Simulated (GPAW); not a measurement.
Computed results, one entry a study.

### Work function of B/Au(100) at several levels

The cell holds 5 atoms: 4 Au and 1 B. Cell: a = 2.885 Å, b = 2.885 Å, c = 24.320 Å, α = 90.0°, β = 90.0°, γ = 90.0°. Vacuum lies along c.

| Quantity | Value |
| --- | --- |
| method | GPAW, PAW setups; slab in vacuum (and 2 further levels or steps) |
| program | GPAW 26.7.0 |
| settings of one run | mode pw, cutoff 500 eV, PBE, k mesh (11, 11), fermi-dirac smearing, smearing width 0.1 eV, nbands 200, dipole on, probe 5.8 Å |
| cost | 10 runs, 1.6 h in all on 1 thread of Arm Neoverse N1, shared host (the runs of this entry) |
| notes | The in-plane lattice was kept as typed, which isn’t the functional’s own and leaves some strain; spin-orbit coupling and temperature are left out. |
| work function, upper and lower face | 5.859 and 5.134 eV |
| dipole along the normal | -0.0336 e Å |

With plane waves and PBE the work function is 5.86 eV on the upper face and 5.13 eV on the lower. The two faces differ by 0.73 eV, the step that the slab's dipole makes (e p/(ε0 A) gives 0.73 eV), so the dipole layer is needed.

[Hosts, paths, dates, database ids (printed as entryN), source tags and the programs' standing remarks are cut or masked in the printed files.]
